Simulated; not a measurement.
**Simulated STM of Au(211)**

What would an STM show on Au(211) at several biases?

Method: plane-wave DFT, PBE, built-in PAW, in the first sound run; inputs show where later runs differ.

Most raw output is cut from this account.

### 1. The starting structure

The cell holds 11 atoms: 11 Au. Cell: a = 2.885 Å, b = 7.067 Å, c = 25.328 Å, α = 90.0°, β = 90.0°, γ = 90.0°. Vacuum lies along c.

### 2. Relaxation

The structure is relaxed first, because levels and dipoles at a surface follow the positions of the outer atoms.

File input.yaml:

```yaml
crystal:
  lattice:
    - [2.88499567, 0.0, 0.0]
    - [0.0, 7.06676729, 0.0]
    - [0.0, 0.0, 25.3282651255]
  atoms:
    - { symbol: Au, position: [0.5, 0.0, 0.3355934549] }
    - { symbol: Au, position: [0.0, 0.66666667, 0.3684747639] }
    - { symbol: Au, position: [0.5, 0.33333333, 0.4013560729] }
    - { symbol: Au, position: [0.0, 0.0, 0.434237382] }
    - { symbol: Au, position: [0.5, 0.66666667, 0.467118691] }
    - { symbol: Au, position: [0.0, 0.33333333, 0.5] }
    - { symbol: Au, position: [0.5, 0.0, 0.532881309] }
    - { symbol: Au, position: [0.0, 0.66666667, 0.565762618] }
    - { symbol: Au, position: [0.5, 0.33333333, 0.5986439271] }
    - { symbol: Au, position: [0.0, 0.0, 0.6315252361] }
    - { symbol: Au, position: [0.5, 0.66666667, 0.6644065451] }
kpoints:
  mp_grid: { grid: [10, 4, 1] }
hamiltonian:
  xc: pbe
scf:
  occupations: { method: fermi_dirac, width: 0.1 }
  convergence: { dr2_threshold: 1.0e-08 }
efield:
  axis: 3
  dipole_correction: true
  ramp_position: 0.97
  ramp_width: 0.06
relax:
  f_tol: 0.015
  max_steps: 90
  constraints: [{ sites: [0, 1, 2] }]
output:
  write_potential: true
  write_density: true
  volumetric_format: npy
```

Command:

```console
$ dft run input.yaml --threads 4 --pin off --max-ram 12288MiB --backend cpu --events-out ev --progress --plain --runs-dir out
```

The job ended after 2.4 min (4 threads of Arm Neoverse V1, shared host; peak memory 1.8 GiB).

The steps of the relaxation:

```tsv
step	energy less that of the first step (eV)	largest force component (eV/Å)
1	0.0000	0.7150
2	-0.1462	0.1912
3	-0.2174	0.0917
4	-0.2229	0.0109
```

Forces are held to the 2 operations that the run works with; a distortion that breaks them can't arise in this run.

The atoms that moved most (Å):

```tsv
atom	dx	dy	dz	length
Au9	0.000	-0.108	0.434	0.447
Au10	0.000	-0.038	0.371	0.373
Au8	0.000	-0.146	0.191	0.240
Au7	0.000	-0.074	0.205	0.218
Au6	0.000	-0.075	0.179	0.194
Au11	0.000	-0.019	0.192	0.193
Au5	0.000	-0.041	0.128	0.134
Au4	0.000	0.019	0.086	0.088
```

Final coordinates:

```cif
data_structure
_symmetry_space_group_name_H-M 'P 1'
_symmetry_Int_Tables_number 1
_cell_length_a 2.8850
_cell_length_b 7.0668
_cell_length_c 25.3283
_cell_angle_alpha 90.000
_cell_angle_beta 90.000
_cell_angle_gamma 90.000
_cell_volume 516.38
loop_
_atom_site_label
_atom_site_type_symbol
_atom_site_fract_x
_atom_site_fract_y
_atom_site_fract_z
_atom_site_occupancy
Au1 Au 0.50000 0.00000 0.33559 1
Au2 Au 0.00000 0.66667 0.36847 1
Au3 Au 0.50000 0.33333 0.40136 1
Au4 Au 0.00000 0.00262 0.43762 1
Au5 Au 0.50000 0.66085 0.47217 1
Au6 Au 0.00000 0.32269 0.50707 1
Au7 Au 0.50000 0.98958 0.54096 1
Au8 Au 0.00000 0.64595 0.57330 1
Au9 Au 0.50000 0.31801 0.61578 1
Au10 Au 0.00000 0.99456 0.64616 1
Au11 Au 0.50000 0.66397 0.67200 1
```

Numbers from this step:

| Quantity | Value |
| --- | --- |
| energy at zero smearing | -144640.4934 eV |
| work function, upper face | 5.091 eV |
| dipole along the normal | -0.001701 e·Å |

The relaxation took 4 steps and lowered the energy by 0.22 eV; the largest force on the free atoms ends at 0.011 eV/Å.

The work function of the upper face is 5.09 eV.

### 3. Band densities for the images

This step: plane-wave DFT, PBE, built-in PAW; Tersoff-Hamann images.

In the Tersoff-Hamann model the current follows the density of the states between the Fermi level and the bias, at the tip's place. That density is a faint tail, so the mesh is dense, empty bands are added and converged tightly, and narrow windows give the spectrum.

File input.yaml:

```yaml
crystal:
  lattice:
    - [2.88499567, 0.0, 0.0]
    - [0.0, 7.06676729, 0.0]
    - [0.0, 0.0, 25.3282651255]
  atoms:
    - { symbol: Au, position: [0.5, 0.0, 0.3355934549] }
    - { symbol: Au, position: [0.0, 0.66666667, 0.3684747639] }
    - { symbol: Au, position: [0.5, 0.33333333, 0.4013560729] }
    - { symbol: Au, position: [0.0, 0.0026189714, 0.4376242694] }
    - { symbol: Au, position: [0.5, 0.6608517259, 0.4721743596] }
    - { symbol: Au, position: [0.0, 0.3226927186, 0.5070685537] }
    - { symbol: Au, position: [0.5, -0.0104160596, 0.5409646968] }
    - { symbol: Au, position: [0.0, 0.6459525042, 0.5732961476] }
    - { symbol: Au, position: [0.5, 0.3180083007, 0.6157770721] }
    - { symbol: Au, position: [0.0, -0.0054386729, 0.646161083] }
    - { symbol: Au, position: [0.5, 0.6639724155, 0.6720011312] }
kpoints:
  mp_grid: { grid: [20, 10, 1] }
hamiltonian:
  xc: pbe
scf:
  occupations: { method: fermi_dirac, width: 0.05 }
  convergence: { dr2_threshold: 1.0e-09 }
  n_extra_bands: 23
efield:
  axis: 3
  dipole_correction: true
  ramp_position: 0.97
  ramp_width: 0.06
output:
  band_densities:
    - { e_range: [-0.1, 0] }
    - { e_range: [-0.5, 0] }
    - { e_range: [-1.0, 0] }
    - { e_range: [0, 0.1] }
    - { e_range: [0, 0.5] }
    - { e_range: [0, 1.0] }
    - { e_range: [-2.0, -1.8] }
    - { e_range: [-1.8, -1.6] }
    - { e_range: [-1.6, -1.4] }
    - { e_range: [-1.4, -1.2] }
    - { e_range: [-1.2, -1.0] }
    - { e_range: [-1.0, -0.8] }
    - { e_range: [-0.8, -0.6] }
    - { e_range: [-0.6, -0.4] }
    - { e_range: [-0.4, -0.2] }
    - { e_range: [-0.2, 0.0] }
    - { e_range: [0.0, 0.2] }
    - { e_range: [0.2, 0.4] }
    - { e_range: [0.4, 0.6] }
    - { e_range: [0.6, 0.8] }
    - { e_range: [0.8, 1.0] }
    - { e_range: [1.0, 1.2] }
    - { e_range: [1.2, 1.4] }
    - { e_range: [1.4, 1.6] }
    - { e_range: [1.6, 1.8] }
    - { e_range: [1.8, 2.0] }
  band_residual_tolerance: 0.0001
  dos: { projected: true, e_range: [-5, 4] }
  write_potential: true
  write_density: true
  volumetric_format: npy
```

The job ended after 3.5 min (4 threads; peak memory 4.5 GiB; 14 min of CPU time).

This step gave:

```yaml
energy_at_zero_smearing: -144640.4987 eV
work_function_upper_face: 5.115 eV
work_function_lower_face: 5.094 eV
dipole_along_the_normal: -0.002292 e·Å
decay_constant_at_minus_0p1_v: 1.252 Å⁻¹
decay_constant_at_minus_0p5_v: 1.249 Å⁻¹
decay_constant_at_minus_1_v: 1.261 Å⁻¹
decay_constant_at_plus_0p1_v: 1.245 Å⁻¹
decay_constant_at_plus_0p5_v: 1.195 Å⁻¹
decay_constant_at_plus_1_v: 1.136 Å⁻¹
step_between_the_vacuum_levels: 0.02035 eV
```

Tip height over the top atom over a1 and a2. Constant current at the density 1.080e-05 e/Å^3, sample bias +0.1 V.

Values in Å, 12 rows by 16 columns, each cell a mean:
```
2.91 2.91 2.91 2.91 2.91 2.91 2.91 2.91 2.91 2.91 2.91 2.91 2.91 2.91 2.91 2.91
3.07 3.07 3.07 3.08 3.09 3.09 3.10 3.10 3.10 3.10 3.10 3.09 3.08 3.08 3.07 3.07
3.20 3.20 3.21 3.22 3.23 3.24 3.25 3.25 3.25 3.25 3.24 3.24 3.23 3.21 3.21 3.20
3.26 3.26 3.27 3.27 3.29 3.30 3.30 3.31 3.31 3.31 3.30 3.30 3.28 3.27 3.26 3.26
3.22 3.22 3.23 3.24 3.25 3.26 3.27 3.27 3.27 3.27 3.27 3.26 3.25 3.24 3.23 3.22
3.09 3.09 3.10 3.11 3.12 3.13 3.13 3.14 3.14 3.14 3.13 3.12 3.11 3.11 3.10 3.09
2.87 2.88 2.88 2.89 2.90 2.90 2.91 2.91 2.92 2.91 2.91 2.90 2.89 2.89 2.88 2.88
2.63 2.63 2.63 2.64 2.64 2.65 2.65 2.66 2.66 2.66 2.65 2.65 2.64 2.64 2.63 2.63
2.49 2.49 2.49 2.49 2.50 2.50 2.50 2.50 2.50 2.50 2.50 2.50 2.49 2.49 2.49 2.49
2.54 2.54 2.53 2.53 2.52 2.52 2.51 2.51 2.51 2.51 2.52 2.52 2.53 2.53 2.54 2.54
2.65 2.65 2.65 2.64 2.63 2.62 2.61 2.61 2.61 2.61 2.61 2.62 2.63 2.64 2.65 2.65
2.77 2.77 2.76 2.76 2.75 2.74 2.74 2.73 2.73 2.74 2.74 2.75 2.75 2.76 2.77 2.77
```
Columns: a1 from 0 to 0.95; rows upwards: a2 from 0 to 0.958.

Tip height over the top atom over a1 and a2. Constant current at the density 6.068e-05 e/Å^3, sample bias +0.5 V.

Ten even steps from '_' (2.36 Å) to '@' (3.34 Å):
```
========================================
++++++++++**********************++++++++
********##########################******
##########%%%%%%%%%%%%%%%%%%%%%%########
%%%%%%%%%%%%%%%%@@@@@@@@@@%%%%%%%%%%%%%%
@@@@@@@@@@@@@@@@@@@@@@@@@@@@@@@@@@@@@@@@
@@@@@@@@@@@@@@@@@@@@@@@@@@@@@@@@@@@@@@@@
@@@@@@@@@@@@@@@@@@@@@@@@@@@@@@@@@@@@@@@@
@@@@@@@@@@@@@@@@@@@@@@@@@@@@@@@@@@@@@@@@
%%%%%%%%%%@@@@@@@@@@@@@@@@@@@@@@%%%%%%%%
%%%%%%%%%%%%%%%%%%%%%%%%%%%%%%%%%%%%%%%%
########################################
++++++++++**********************++++++++
========================================
::::::::::::::--------------::::::::::::
........................................
________________________________________
________________________________________
________________________________________
........__________________________......
........................................
::::::::::::::::::::::::::::::::::::::::
----------------::::::::::--------------
==========----------------------========
```
Columns: a1 from 0 to 0.95; rows upwards: a2 from 0 to 0.958.

Tip height over the top atom over a1 and a2. Constant current at the density 2.208e-06 e/Å^3, sample bias +1 V.

Ten even steps from '0' (4.46 Å) to '9' (5.25 Å):
```
66666666666666666666
77777777777777777777
88888888888888888888
88888888888888888888
99999999999999999999
99999999999999999999
99999999999999999999
99999999999999999999
99999999999999999999
99999999999999999999
88888888888888888888
77777777777777777777
66666666666666666666
55555555555555555555
33333344444444433333
22222222222222222222
11111111111111111111
00000000000000000000
00000000000000000000
00000000000000000000
11111111111111111111
22222222222222222222
33333333333333333333
44444444444444444444
```
Columns: a1 from 0 to 0.95; rows upwards: a2 from 0 to 0.958.

Tip height over the top atom over a1 and a2. Constant current at the density 5.393e-08 e/Å^3, sample bias -0.1 V.

Ten even steps from '0' (4.63 Å) to '9' (5.20 Å):
```
77777777777777777777
88888888888888888888
88888888888888888888
99999999999999999999
99999999999999999999
99999999999999999999
99999999999999999999
99999999999999999999
88999999999999999998
88888888888888888888
77777777777777777777
66666666666666666666
44444444555554444444
33333333333333333333
11111112222222111111
00000000000000000000
00000000000000000000
00000000000000000000
00000000000000000000
11111111111111111111
22222222222222222222
44444444444444444444
55555555555555555555
66666666666666666666
```
Columns: a1 from 0 to 0.95; rows upwards: a2 from 0 to 0.958.

Density over a1 and a2. Constant height 5 Å over the top atom, sample bias +0.5 V.

Ten even steps from '_' (1.93 × 1e-7 e/Å³) to '@' (9.19 × 1e-7 e/Å³):
```
----------------------------------------
========================================
++++++++++++++++++++++++++++++++++++++++
**********######################********
%%%%%%%%%%%%%%%%%%%%%%%%%%%%%%%%%%%%%%%%
@@@@@@@@@@@@@@@@@@@@@@@@@@@@@@@@@@@@@@@@
@@@@@@@@@@@@@@@@@@@@@@@@@@@@@@@@@@@@@@@@
@@@@@@@@@@@@@@@@@@@@@@@@@@@@@@@@@@@@@@@@
@@@@@@@@@@@@@@@@@@@@@@@@@@@@@@@@@@@@@@@@
%%%%%%%%%%%%%%%%%%%%%%%%%%%%%%%%%%%%%%%%
########################################
++++**********************************++
========================================
----------------------------------------
::::::::::::::::::::::::::::::::::::::::
........................................
________________________________________
________________________________________
________________________________________
________________________________________
________________________________________
________________________________________
........................................
::::::::::::::::::::::::::::::::::::::::
```
Columns: a1 from 0 to 0.95; rows upwards: a2 from 0 to 0.958.

The local density of states 4 A over the top atom by energy, zero at the Fermi level; values in e/(Å³ eV):

```tsv
energy (eV)	mean over the cell	over Au (atom 11)
-1.90	4.9e-6	1.2e-5
-1.70	3.7e-6	8.6e-6
-1.50	2.3e-6	5.2e-6
-1.30	4.6e-6	9.8e-6
-1.10	5.4e-6	1.1e-5
-0.90	4.7e-6	9.6e-6
-0.70	9.7e-6	1.7e-5
-0.50	8.6e-6	1.6e-5
-0.30	4.5e-6	7.4e-6
-0.10	9.7e-6	1.7e-5
-0.05	6.8e-6	1.2e-5
0.05	9.2e-6	1.8e-5
0.10	9.1e-6	1.7e-5
0.30	1.4e-5	2.9e-5
0.50	1.9e-5	3.9e-5
0.70	3.2e-5	6.6e-5
0.90	3.5e-5	7.2e-5
1.10	3.0e-5	5.3e-5
1.30	3.2e-5	6.6e-5
1.50	2.5e-5	4.5e-5
1.70	3.9e-5	7.0e-5
1.90	2.8e-5	5.1e-5
```

States from -0.5 to 0 eV. Planar mean of the window's density against height over the top atom:

```tsv
height over the top atom (Å)	planar mean of the window's density (e/Å³)
1.50	0.00136
1.75	8.0e-4
2.00	4.6e-4
2.25	2.6e-4
2.50	1.5e-4
2.75	8.0e-5
3.00	4.4e-5
3.25	2.4e-5
3.50	1.3e-5
3.75	7.0e-6
4.00	3.7e-6
4.25	2.0e-6
4.50	1.1e-6
4.75	5.6e-7
5.00	3.0e-7
5.25	1.6e-7
5.50	8.4e-8
5.75	4.5e-8
6.00	2.4e-8
6.25	1.3e-8
6.50	6.7e-9
6.75	3.5e-9
```

Projected DOS per atom over height of the atomic layer and energy from the Fermi level. Layers: Au Au Au Au Au Au Au Au Au Au Au from below.

Values in states/eV, 22 rows by 11 columns, each cell a mean:
```
0.09 0.11 0.12 0.11 0.11 0.10 0.11 0.11 0.12 0.12 0.11
0.23 0.16 0.14 0.17 0.20 0.25 0.21 0.18 0.15 0.18 0.25
0.18 0.18 0.18 0.19 0.20 0.19 0.20 0.19 0.18 0.19 0.18
0.20 0.22 0.20 0.15 0.20 0.18 0.19 0.16 0.20 0.20 0.21
0.17 0.19 0.21 0.18 0.19 0.22 0.19 0.18 0.19 0.18 0.17
0.18 0.20 0.24 0.21 0.20 0.18 0.19 0.20 0.23 0.18 0.17
0.21 0.20 0.18 0.23 0.22 0.19 0.21 0.22 0.17 0.18 0.20
0.29 0.22 0.23 0.26 0.24 0.22 0.23 0.26 0.23 0.21 0.27
0.30 0.26 0.23 0.25 0.23 0.25 0.23 0.25 0.22 0.25 0.28
0.28 0.27 0.23 0.24 0.26 0.23 0.27 0.24 0.23 0.27 0.27
0.31 0.31 0.24 0.28 0.23 0.23 0.25 0.27 0.24 0.32 0.29
0.32 0.30 0.25 0.27 0.23 0.23 0.24 0.26 0.25 0.32 0.31
0.39 0.33 0.29 0.26 0.25 0.24 0.25 0.28 0.31 0.37 0.40
1.24 1.12 1.10 0.81 0.71 0.68 0.68 0.81 1.18 1.24 1.29
3.23 2.61 2.37 2.47 2.42 2.61 2.51 2.42 2.18 2.50 2.89
3.60 3.21 2.33 2.09 1.89 2.35 1.98 1.98 2.44 3.22 3.16
3.24 2.67 2.32 1.86 2.01 1.98 2.23 1.86 2.38 2.72 3.00
3.06 2.42 2.52 1.90 1.93 1.77 1.84 1.96 2.69 2.47 2.77
2.77 2.27 2.36 1.92 1.87 1.99 1.93 1.82 2.28 2.14 2.68
2.34 2.65 2.59 2.01 2.37 2.32 2.29 2.00 2.51 2.36 2.39
2.10 2.33 2.61 2.21 2.47 2.17 2.54 2.10 2.57 2.12 2.00
1.33 1.96 1.90 2.20 2.33 2.32 2.46 2.27 1.94 1.99 1.84
```
Columns: height of the atomic layer (Å) from 8.5 to 17.0 (not evenly spaced); rows upwards: energy from the Fermi level (eV) from -4.97 to 3.92.

Band density in the cb plane at fractional x = 0.500, with atoms of Au within 0.2 Å of it.

Ten steps, logarithmic in the rise over the least value, from '0' (0.00 × 1e-3 Å⁻³) to '9' (8.32 × 1e-3 Å⁻³), each cell a mean:
```
12467789753234444468897764445555443210000000
12457777642234444456776654345555543210000000
12346665433233444444555443334455554210000000
11245555443334445544444433223456664321000000
01234555554434567765444443224687765321000000
01123455555445679886444443235798775421000000
00123455555445789976444443236898665421000000
00123345544445778765434444335787664321000000
00112344444445666665433444444567654210000000
00012234445555556554333455655566543210000000
00011233457776555554433467766655432100000000
00011234568998544454444468887654321100000000
00011234567997444445444457996654321000000000
00112344568887544444444468997543211000000000
01123455567777543344555457787543221000000000
01234566555665433345565555555443321000000000
12345677544444433345666654444444321100000000
12456678753344433456677764444554432100000000
12467689863234444457898865445555432110000000
```
Columns run along c (16.0 Å, from fractional 0.24 to 0.87 of the cell), rows up along b (7.1 Å). Atoms in or near the plane, at fractional coordinates: Au at (0.34, 0.00), Au at (0.40, 0.33), Au at (0.47, 0.66), Au at (0.54, 0.99), Au at (0.62, 0.32), Au at (0.67, 0.66).

Band density in the cb plane at fractional x = 0.500, with atoms of Au within 0.2 Å of it.

Ten steps, logarithmic in the rise over the least value, from '0' (0.000 Å⁻³) to '9' (0.051 Å⁻³), each cell a mean:
```
12457789863344444457898764445555432110000000
12356778743334444456787654444555432210000000
11345665433334444444565543334445543210000000
01234554443334556554444443333566654310000000
01123445554445568765444443334787765321000000
00123445555445679886444444336898775321000000
00123445555445789975444444336898765321000000
00112345554445678864334444335787765321000000
00012344554444566654334444444677654210000000
00011234455555455544333445555566543210000000
00011234457876544444333457776555432100000000
00011234557987544444433457887654321100000000
00011234567996444444443357996654321000000000
00112344567886543444444468996543211000000000
01123455566776543344444457786543221000000000
01234566555555433334555555555544321000000000
11346777644444443345666554444544321100000000
12356788753344443345787754445554432100000000
12457789863344444457898864445555432100000000
```
Columns run along c (16.0 Å, from fractional 0.24 to 0.87 of the cell), rows up along b (7.1 Å). Atoms in or near the plane, at fractional coordinates: Au at (0.34, 0.00), Au at (0.40, 0.33), Au at (0.47, 0.66), Au at (0.54, 0.99), Au at (0.62, 0.32), Au at (0.67, 0.66).

Band density in the cb plane at fractional x = 0.500, with atoms of Au within 0.2 Å of it.

Values in units of 1e-2 Å⁻³, 10 rows by 16 columns, each cell a mean:
```
0.3 2.4 5.0 1.7 0.5 0.7 0.9 5.3 3.1 0.6 0.9 0.9 0.3 0.0 0.0 0.0
0.1 0.9 1.3 0.5 0.4 0.9 0.9 1.2 1.1 0.4 0.6 1.3 0.6 0.1 0.0 0.0
0.1 0.4 0.8 0.8 0.6 2.8 3.8 0.8 0.7 0.4 2.3 4.5 1.5 0.1 0.0 0.0
0.0 0.2 0.8 0.9 0.7 4.2 5.8 0.7 0.7 0.5 3.9 5.6 1.7 0.1 0.0 0.0
0.0 0.2 0.6 0.8 0.8 1.6 1.9 0.5 0.6 0.7 1.3 2.7 0.8 0.1 0.0 0.0
0.0 0.1 0.5 1.7 3.2 0.8 0.7 0.6 0.7 2.6 1.7 0.9 0.3 0.0 0.0 0.0
0.0 0.1 0.5 2.4 6.6 0.8 0.7 0.7 0.7 6.3 2.6 0.6 0.1 0.0 0.0 0.0
0.1 0.4 0.9 2.0 3.4 0.7 0.6 0.7 0.8 4.0 2.2 0.5 0.1 0.0 0.0 0.0
0.2 1.2 2.5 0.9 0.9 0.6 0.5 1.5 1.2 0.9 0.9 0.6 0.1 0.0 0.0 0.0
0.3 2.5 6.0 2.5 0.5 0.7 0.7 5.5 3.5 0.7 0.9 0.8 0.2 0.0 0.0 0.0
```
Columns run along c (16.0 Å, from fractional 0.24 to 0.87 of the cell), rows up along b (7.1 Å). Atoms in or near the plane, at fractional coordinates: Au at (0.34, 0.00), Au at (0.40, 0.33), Au at (0.47, 0.66), Au at (0.54, 0.99), Au at (0.62, 0.32), Au at (0.67, 0.66).

By hand: a state at energy E under a flat barrier decays with κ = 0.512 √(barrier in eV) Å⁻¹. For the window at +0.1 V the mean barrier is 5.11 − (+0.05) = 5.06 eV, so κ = 1.15 Å⁻¹ for states at the zone centre; the fit gives 1.24 Å⁻¹. It is larger, as for states with momentum along the surface, which decay faster.

Over the biases and setpoints the corrugation runs from 0.47 to 1.2 Å.

(Part 1 of 2 ends here.)

[Logs are printed without paths, hosts, clocks, repeated set-up lines and the standing remarks that a program may print on its own settings, such as how far it seeks lower states.]

[Hosts, paths, dates, database ids (printed as entryN), source tags and the programs' standing remarks are cut or masked in the printed files.]
